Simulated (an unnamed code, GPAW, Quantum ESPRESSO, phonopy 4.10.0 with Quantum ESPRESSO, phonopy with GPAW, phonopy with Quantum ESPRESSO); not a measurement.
# SiPb (F-43m): frozen phonons in the unit cell

Aim: the zone-centre modes of SiPb (F-43m) from the forces on displaced atoms, in more than one program.

Main program and level: Quantum ESPRESSO 7.5; DFT PBE, scalar-relativistic, plane waves, JTH PAW pseudopotentials (first level).

The structure was built from a prototype and need not be the compound's stable phase.

### 1. The starting structure

The structure is cubic, space group F-43m (No. 216). Conventional cell: a = 5.916 Å, b = 5.916 Å, c = 5.916 Å, α = 90.00°, β = 90.00°, γ = 90.00°. Nearest to Pb lie 4 Si at 2.56 Å. Nearest to Si lie 4 Pb at 2.56 Å. Farther neighbours are not listed.

Coordinates:

```cif
data_structure
_symmetry_space_group_name_H-M 'P 1'
_symmetry_Int_Tables_number 1
_cell_length_a 4.1829
_cell_length_b 4.1829
_cell_length_c 4.1829
_cell_angle_alpha 60.000
_cell_angle_beta 60.000
_cell_angle_gamma 60.000
_cell_volume 51.75
loop_
_atom_site_label
_atom_site_type_symbol
_atom_site_fract_x
_atom_site_fract_y
_atom_site_fract_z
_atom_site_occupancy
Pb1 Pb 0.00000 0.00000 0.00000 1
Si2 Si 0.25000 0.25000 0.25000 1
```

### 2. A first look

A cheap run with smearing and empty bands tells whether the crystal has a gap, which sets the smearing width and the k meshes later on.

This step: DFT PBE, scalar-relativistic, plane waves, PAW (unnamed code).

Contents of input.yaml:

```yaml
crystal:
  lattice:
    - [0.0, 2.95777, 2.95777]
    - [2.95777, 0.0, 2.95777]
    - [2.95777, 2.95777, 0.0]
  atoms:
    - { symbol: Pb, position: [0.0, 0.0, 0.0] }
    - { symbol: Si, position: [0.25, 0.25, 0.25] }
kpoints:
  mp_grid: { grid: [6, 6, 6] }
hamiltonian:
  xc: pbe
scf:
  occupations: { method: gaussian, width: 0.1 }
output:
  forces: true
  stress: true
  eigenvalues: true
```

The run is started by

```bash
> dft run input.yaml --threads 2 --pin off --max-ram 5120MiB --backend cpu --events-out ev --progress --plain --runs-dir out
```

Numbers of over 12 decimals in the logs are rounded to 6 here.

Log:

```text
Engine: dft, aarch64-unknown-linux-gnu
Pseudopotentials: kind: paw
Pseudopotential: Pb, paw, valence charge 14, recommended cutoff 420 eV (normal), Pb.paw
Pseudopotential: Si, paw, valence charge 4, recommended cutoff 420 eV (normal), Si.paw
Functional definition: PBE
  parameter kappa = 0.804
  parameter beta = 0.066725
  exchange = pbe_x(kappa = kappa, mu = beta*pi^2/3)
  correlation = pbe_c(beta = beta)
Crystal: 2 atoms, lattice volume = 51.752 Å³
Basis set: ecut = 420 eV, 965 PW (Γ), exchange–correlation on 60×60×60 points (8 copies of the dense FFT grid, shifted against one another)
Bands: 13, of which v1, the nominal top of the filled ones, is band 9 counted from 1 (8 counted from 0)
Symmetry: 24 space group operations
Space group: F-43m (ITA 216), of the structure as read, at distance tolerance 3.7e-5 Å
k-points: 16 of 216 (time reversal used)
[...]
E_aug_tail   = 0.000060  (compensation charges beyond the density's cutoff)
  E_ewald      = -1292.329427
  E_smearing   = -0.001332  (= −TS)
  E_closure    = 0.000000  (closes the sum)
  Σ components = -12540.974622   (vs F -12540.974622, Δ=0.00e0)
--- Forces (eV/Å), atoms counted from 1 ---
  atom   1  Pb     0.00000000    -0.00000000     0.00000000
  atom   2  Si    -0.00000000    -0.00000000    -0.00000000
  max |Σ_I F_I| component: 2.41e-16 eV/Å
--- Stress (GPa, compression-positive) ---
       11.496982       0.000000      -0.000000
       -0.000000      11.496982       0.000000
        0.000000       0.000000      11.496982
  P = ⅓ Tr σ = 11.4970 GPa (114.970 kbar)
--- Band table (eV; the first three rows and the last of 16) ---
  k-point 0: bands = [... 5 lower, -3.6257, 8.7810, 9.1266, 9.1266, 9.1266, 11.2546, 11.2546, 11.2546]
  k-point 1: bands = [... 5 lower, -3.2945, 5.9563, 8.5684, 8.5684, 9.6939, 11.9275, 11.9275, 12.6711]
  k-point 2: bands = [... 5 lower, -2.3793, 3.1101, 7.8852, 7.8852, 9.2191, 12.4484, 12.4484, 14.9944]
  k-point 15: bands = [... 5 lower, -0.3354, 1.0604, 5.2699, 5.4360, 11.1777, 11.5336, 14.7523, 14.9484]
[key lines of the parts left out:]
SCF converged after 6 iterations
Free energy (F): -12540.974622 eV
Fermi energy:    9.020753 eV
```

Elapsed: 0.65 s, on 2 threads of Arm Neoverse V2, shared host; peak memory 0.29 GiB; 1.2 s of CPU time.

Worked out from the results:

| Quantity | Value |
| --- | --- |
| pressure | 11.50 GPa |
| volume per atom | 25.88 Å³ |
| gap on the k-mesh | 0 eV |

No gap opens on this mesh, so smearing is kept; the start stands at 11 GPa.

### 3. The level's own cell, Quantum ESPRESSO PBE

A level has its own equilibrium cell, which is sought here; levels that aren't relaxed below take the first one's cell. Plane waves with JTH PAW potentials: the basis doesn't move with the atoms and converges with the cutoff.

This step: DFT PBE, scalar-relativistic, plane waves, JTH PAW pseudopotentials (Quantum ESPRESSO 7.5).

Contents of relax.py:

```python
import os
import numpy as np
from ase.io import read, write
from ase.calculators.espresso import Espresso, EspressoProfile
from ase.constraints import FixSymmetry
from ase.optimize import BFGS
from ase.filters import FrechetCellFilter

def calculator(label):
    return Espresso(profile=EspressoProfile(command='mpirun -n 2 pw.x -nk 2', pseudo_dir=os.path.abspath('pseudo')), directory=label,
                    pseudopotentials={'Pb': 'Pb.upf', 'Si': 'Si.upf'}, kpts=(10, 10, 10),
                    input_data=dict(ecutwfc=40.0, ecutrho=200.0, occupations='smearing', smearing='fd', degauss=0.00735, conv_thr=1e-10,
                                    mixing_beta=0.7, electron_maxstep=200, tprnfor=True, tstress=True))

atoms = read('POSCAR')
atoms.set_constraint(FixSymmetry(atoms, symprec=1e-3))
atoms.calc = calculator('relax')
opt = BFGS(FrechetCellFilter(atoms), trajectory='relax.traj')
if not opt.run(fmax=0.002, steps=80):
    raise RuntimeError('relaxation not converged')
print('cell', atoms.cell.cellpar().round(4), 'volume per atom', round(atoms.get_volume() / len(atoms), 4))
```

Contents of POSCAR:

```
Pb Si
 1.0000000000000000
     0.0000000000000000    2.9577700000000000    2.9577700000000000
     2.9577700000000000    0.0000000000000000    2.9577700000000000
     2.9577700000000000    2.9577700000000000    0.0000000000000000
 Pb  Si 
   1   1
Direct
  0.0000000000000000  0.0000000000000000 -0.0000000000000000
  0.2500000000000000  0.2500000000000000  0.2500000000000000
```

The run is started by

```bash
> python relax.py
```

Log:

```text
[clock times left out]
Step          Energy          fmax
BFGS:    0   -12479.022169        1.803235
BFGS:    1   -12479.147189        1.337626
BFGS:    2   -12479.326989        0.231314
BFGS:    3   -12479.335461        0.038832
BFGS:    4   -12479.336139        0.001050
cell [ 4.4379  4.4379  4.4379 60.     60.     60.    ] volume per atom 30.9029
```

Relaxation path:

| step | energy less that of the first step (eV) | volume (Å³) |
| --- | --- | --- |
| 1 | 0.0000 | 51.75 |
| 2 | -0.1250 | 53.79 |
| 3 | -0.3048 | 60.11 |
| 4 | -0.3133 | 61.52 |
| 5 | -0.3140 | 61.81 |

| conventional cell, symmetrised | before | after | change |
| --- | --- | --- | --- |
| a (Å) | 5.916 | 6.276 | +6.1 % |
| b (Å) | 5.916 | 6.276 | +6.1 % |
| c (Å) | 5.916 | 6.276 | +6.1 % |
| volume (Å³/atom) | 25.88 | 30.90 | +19.4 % |

Final coordinates:

```
Pb Si
1.0
     0.00000    3.13810    3.13810
     3.13810    0.00000    3.13810
     3.13810    3.13810    0.00000
Pb Si
1 1
Direct
  0.00000 0.00000 0.00000
  0.25000 0.25000 0.25000
```

Numbers from this step:

```yaml
volume_per_atom: 30.90 Å³
```

The free energy falls by 157.0 meV an atom, and the optimiser's largest gradient, the cell's included, ends at 0.001 eV/Å.

### 4. Forces on displaced atoms, Quantum ESPRESSO PBE (own cell)

At the zone centre all cells move alike, so single atoms of the unit cell are moved, by 0.03 Å along the few directions that symmetry leaves unlike.

Contents of forces.py:

```python
import os
import numpy as np
from ase.io import read, write
from ase.calculators.espresso import Espresso, EspressoProfile
from glob import glob

def calculator(label):
    return Espresso(profile=EspressoProfile(command='mpirun -n 2 pw.x -nk 2', pseudo_dir=os.path.abspath('pseudo')), directory=label,
                    pseudopotentials={'Pb': 'Pb.upf', 'Si': 'Si.upf'}, kpts=(10, 10, 10),
                    input_data=dict(ecutwfc=40.0, ecutrho=200.0, occupations='smearing', smearing='fd', degauss=0.00735, conv_thr=1e-10,
                                    mixing_beta=0.7, electron_maxstep=200, tprnfor=True, tstress=False))

forces = []
for name in sorted(glob('POSCAR-*')):
    atoms = read(name, format='vasp')
    atoms.calc = calculator(name.replace('POSCAR', 'disp'))
    forces.append(atoms.get_forces())
    print(name, 'energy', round(atoms.get_potential_energy(), 6), 'eV  largest force', round(float(abs(forces[-1]).max()), 5), 'eV/A', flush=True)
np.save('forces.npy', np.array(forces))
```

Contents of POSCAR:

```
Pb Si
 1.0000000000000000
     0.0000000000000000    3.1380970999999973    3.1380970999999982
     3.1380970999999986    0.0000000000000000    3.1380970999999986
     3.1380970999999986    3.1380970999999978    0.0000000000000000
 Pb  Si 
   1   1
Direct
  0.0000000000000000  0.0000000000000000  0.0000000000000000
  0.2500000000000000  0.2500000000000000  0.2500000000000000
```

Contents of displace.py:

```python
import phonopy
from phonopy.interface.calculator import read_crystal_structure, write_supercells_with_displacements

cell, info = read_crystal_structure('POSCAR', interface_mode='vasp')
ph = phonopy.Phonopy(cell, supercell_matrix=[1, 1, 1], primitive_matrix='P')
ph.generate_displacements(distance=0.03)
write_supercells_with_displacements('vasp', ph.supercell, ph.supercells_with_displacements)
ph.save('phonopy_disp.yaml')
print(len(ph.supercells_with_displacements), 'displaced supercells of', len(ph.supercell), 'atoms')
```

The run is started by

```bash
> python displace.py
> python forces.py
```

Log:

```text
POSCAR-001 energy -12479.333184 eV  largest force 0.13947 eV/A
POSCAR-002 energy -12479.333162 eV  largest force 0.14002 eV/A
```

The largest force component is 0.14 eV/Å.

### 5. From forces to phonons, Quantum ESPRESSO PBE (own cell)

Forces over shifts give the constants, symmetry fills in the rest, and the drift of the forces is removed so that the acoustic modes vanish at Γ.

Contents of phonons.py:

```python
import numpy as np
import phonopy

ph = phonopy.load('phonopy_disp.yaml', produce_fc=False, is_nac=False)
f = np.load('forces.npy')
ph.forces = f - f.mean(axis=1, keepdims=True)
ph.produce_force_constants()
ph.symmetrize_force_constants()
ph.run_qpoints([[0, 0, 0]])
print('THz', np.round(ph.qpoints.frequencies[0], 3))
ph.set_irreps([0, 0, 0], degeneracy_tolerance=0.05)
ph.show_irreps()
```

The run is started by

```bash
> python phonons.py
```

Log:

```text
THz [-0.     0.     0.     8.068  8.068  8.068]

-------------------------------
  Irreducible representations
-------------------------------
q-point: [0. 0. 0.]
Point group: -43m
Point group at q-point: -43m

Original rotation matrices:

     1         2         3         4         5         6
 --------  --------  --------  --------  --------  --------
  1  0  0   0  1  0   0  0  1  -1 -1 -1  -1 -1 -1   1  0  0
  0  1  0   0  0  1  -1 -1 -1   1  0  0   0  0  1  -1 -1 -1
  0  0  1  -1 -1 -1   1  0  0   0  1  0   0  1  0   0  0  1

     7         8         9        10        11        12
 --------  --------  --------  --------  --------  --------
  0  1  0   0  0  1  -1 -1 -1   1  0  0   0  1  0   0  0  1
  1  0  0   0  1  0   1  0  0   0  1  0   0  0  1  -1 -1 -1
 -1 -1 -1   1  0  0   0  0  1  -1 -1 -1   1  0  0   0  1  0

    13        14        15        16        17        18
 --------  --------  --------  --------  --------  --------
  1  0  0   0  1  0   0  0  1  -1 -1 -1   0  1  0   0  0  1
 -1 -1 -1   1  0  0   0  1  0   0  0  1  -1 -1 -1   1  0  0
  0  1  0   0  0  1  -1 -1 -1   1  0  0   0  0  1  -1 -1 -1

    19        20        21        22        23        24
 --------  --------  --------  --------  --------  --------
 -1 -1 -1   1  0  0   0  0  1  -1 -1 -1   1  0  0   0  1  0
  0  1  0   0  0  1   1  0  0   0  1  0   0  0  1  -1 -1 -1
  1  0  0   0  1  0   0  1  0   0  0  1  -1 -1 -1   1  0  0

Transformation matrix:

 0.000  0.500  0.500
-0.500 -0.500  0.000
 0.500  0.000  0.500

Rotation matrices after transformation matrix:

     E        S4        C2        S4        C2        sgd
 --------  --------  --------  --------  --------  --------
  1  0  0   0  1  0  -1  0  0   0 -1  0   1  0  0   0  1  0
  0  1  0  -1  0  0   0 -1  0   1  0  0   0 -1  0   1  0  0
  0  0  1   0  0 -1   0  0  1   0  0 -1   0  0 -1   0  0  1

    C2        sgd       C3        sgd       C3        S4
 --------  --------  --------  --------  --------  --------
 -1  0  0   0 -1  0   0  0  1   0  0 -1   0  0  1   0  0 -1
  0  1  0  -1  0  0   1  0  0   0  1  0  -1  0  0   0 -1  0
  0  0 -1   0  0  1   0  1  0  -1  0  0   0 -1  0   1  0  0

    C3        sgd       C3        S4        C3        S4
 --------  --------  --------  --------  --------  --------
  0  0 -1   0  0  1   0  0 -1   0  0  1   0  1  0  -1  0  0
  1  0  0   0  1  0  -1  0  0   0 -1  0   0  0  1   0  0 -1
  0 -1  0   1  0  0   0  1  0  -1  0  0   1  0  0   0  1  0

    C3        sgd       C3        sgd       C3        S4
 --------  --------  --------  --------  --------  --------
  0 -1  0   1  0  0   0 -1  0   1  0  0   0  1  0  -1  0  0
  0  0  1   0  0 -1   0  0 -1   0  0  1   0  0 -1   0  0  1
 -1  0  0   0 -1  0   1  0  0   0  1  0  -1  0  0   0 -1  0

Character table:

  1 (  -0.000): T2
    ( 3,   0.0) ( 1, 180.0) ( 1, 180.0) ( 1, 180.0) ( 1, 180.0) ( 1,   0.0)
    ( 1, 180.0) ( 1,   0.0) ( 0,   0.0) ( 1,   0.0) ( 0,   0.0) ( 1, 180.0)
    ( 0,   0.0) ( 1,   0.0) ( 0,   0.0) ( 1, 180.0) ( 0,   0.0) ( 1, 180.0)
    ( 0,   0.0) ( 1,   0.0) ( 0,   0.0) ( 1,   0.0) ( 0,   0.0) ( 1, 180.0)

  4 (   8.068): T2
    ( 3,   0.0) ( 1, 180.0) ( 1, 180.0) ( 1, 180.0) ( 1, 180.0) ( 1,   0.0)
    ( 1, 180.0) ( 1,   0.0) ( 0,   0.0) ( 1,   0.0) ( 0,   0.0) ( 1, 180.0)
    ( 0,   0.0) ( 1,   0.0) ( 0,   0.0) ( 1, 180.0) ( 0,   0.0) ( 1, 180.0)
    ( 0,   0.0) ( 1,   0.0) ( 0,   0.0) ( 1,   0.0) ( 0,   0.0) ( 1, 180.0)
```

Numbers from this step:

```
highest optical zone-centre mode (no LO-TO term) : 269.1 cm⁻¹
lowest optical zone-centre mode                  : 269.1 cm⁻¹
```

No LO-TO term; unit eigenvectors of the mass-weighted matrix. The modes at Γ (shares of kinetic energy by element, %):

| mode | frequency (cm⁻¹) | symmetry | Pb % | Si % |
| --- | --- | --- | --- | --- |
| 1 | 0.0 | T2 | 88 | 12 |
| 2 | 0.0 | T2 | 88 | 12 |
| 3 | 0.0 | T2 | 88 | 12 |
| 4 | 269.1 | T2 | 12 | 88 |
| 5 | 269.1 | T2 | 12 | 88 |
| 6 | 269.1 | T2 | 12 | 88 |

Displacements in mode 4 (269.1 cm⁻¹), the largest set to 1:
```
Pb1  0.00  0.11 -0.14
Si2  0.00 -0.81  1.00
```

The lowest optical mode at Γ lies at 269 cm⁻¹.

### 6. The level's own cell, GPAW PBE

A level has its own equilibrium cell, which is sought here; levels that aren't relaxed below take the first one's cell. Plane waves don't move with the atoms and converge with the cutoff; the PAW setups add fixed atomic parts.

This step: DFT PBE, scalar-relativistic, plane waves, GPAW PAW setups (GPAW 26.7.0).

Contents of relax.py:

```python
import os
import numpy as np
from ase.io import read, write
from gpaw import GPAW, PW, FermiDirac
from ase.constraints import FixSymmetry
from ase.optimize import BFGS
from ase.filters import FrechetCellFilter

def calculator(label):
    return GPAW(mode=PW(500), xc='PBE', kpts={'size': (10, 10, 10), 'gamma': True}, occupations=FermiDirac(0.1),
                convergence={'forces': 1e-4, 'density': 1e-7}, maxiter=200, txt=label + '.txt')

atoms = read('POSCAR')
atoms.set_constraint(FixSymmetry(atoms, symprec=1e-3))
atoms.calc = calculator('relax')
opt = BFGS(FrechetCellFilter(atoms), trajectory='relax.traj')
if not opt.run(fmax=0.002, steps=80):
    raise RuntimeError('relaxation not converged')
print('cell', atoms.cell.cellpar().round(4), 'volume per atom', round(atoms.get_volume() / len(atoms), 4))
```

POSCAR is that of step 4.

The run is started by

```bash
> mpirun -n 2 gpaw python relax.py
```

Log:

```text
[clock times left out]
Step          Energy          fmax
BFGS:    0       -8.359551        0.034433
BFGS:    1       -8.359537        0.028656
BFGS:    2       -8.359429        0.000602
cell [ 4.4314  4.4314  4.4314 60.     60.     60.    ] volume per atom 30.7673
cell [ 4.4314  4.4314  4.4314 60.     60.     60.    ] volume per atom 30.7673
```

Step by step:

| step | energy less that of the first step (eV) | volume (Å³) |
| --- | --- | --- |
| 1 | 0.0000 | 61.81 |
| 2 | 0.0000 | 61.76 |
| 3 | 0.0001 | 61.53 |

| conventional cell, symmetrised | before | after | change |
| --- | --- | --- | --- |
| a (Å) | 6.276 | 6.267 | -0.1 % |
| b (Å) | 6.276 | 6.267 | -0.1 % |
| c (Å) | 6.276 | 6.267 | -0.1 % |
| volume (Å³/atom) | 30.90 | 30.77 | -0.4 % |

The relaxed structure:

```
CELL_PARAMETERS angstrom
0.00000 3.13350 3.13350
3.13350 0.00000 3.13350
3.13350 3.13350 0.00000
ATOMIC_POSITIONS crystal
Pb 0.00000 0.00000 0.00000
Si 0.25000 0.25000 0.25000
```

Worked out from the results:

```yaml
volume_per_atom: 30.77 Å³
```

Its volume is 0.4 % below that of the first level.

### 7. Forces on displaced atoms, GPAW PBE (own cell)

Contents of forces.py:

```python
import os
import numpy as np
from ase.io import read, write
from gpaw import GPAW, PW, FermiDirac
from glob import glob
from ase.parallel import parprint, world

def calculator(label):
    return GPAW(mode=PW(500), xc='PBE', kpts={'size': (10, 10, 10), 'gamma': True}, occupations=FermiDirac(0.1),
                convergence={'forces': 1e-4, 'density': 1e-7}, maxiter=200, txt=label + '.txt')

forces = []
for name in sorted(glob('POSCAR-*')):
    atoms = read(name, format='vasp')
    atoms.calc = calculator(name.replace('POSCAR', 'disp'))
    forces.append(atoms.get_forces())
    parprint(name, 'energy', round(atoms.get_potential_energy(), 6), 'eV  largest force', round(float(abs(forces[-1]).max()), 5), 'eV/A', flush=True)
if world.rank == 0:
    np.save('forces.npy', np.array(forces))
```

Contents of POSCAR:

```
Pb Si
 1.0000000000000000
     0.0000000000000000    3.1335000000000006    3.1335000000000011
     3.1335000000000011    0.0000000000000000    3.1335000000000006
     3.1335000000000011    3.1335000000000011    0.0000000000000000
 Pb  Si 
   1   1
Direct
  0.0000000000000000  0.0000000000000000  0.0000000000000000
  0.2500000000000000  0.2500000000000000  0.2500000000000000
```

displace.py is that of step 4.

The run is started by

```bash
> python displace.py
> mpirun -n 2 gpaw python forces.py
```

Log:

```text
POSCAR-001 energy -8.352438 eV  largest force 0.14214 eV/A
POSCAR-002 energy -8.352438 eV  largest force 0.14214 eV/A
```

The largest force component is 0.14 eV/Å.

(Continued in part 2 of 2.)

[Host names and launcher messages were left out of these logs when they were recorded.]

[Logs are printed without paths, hosts, clocks, repeated set-up lines and the standing remarks that a program may print on its own settings, such as how far it seeks lower states.]

[Hosts, paths, dates, database ids (printed as entryN), source tags and the programs' standing remarks are cut or masked in the printed files.]
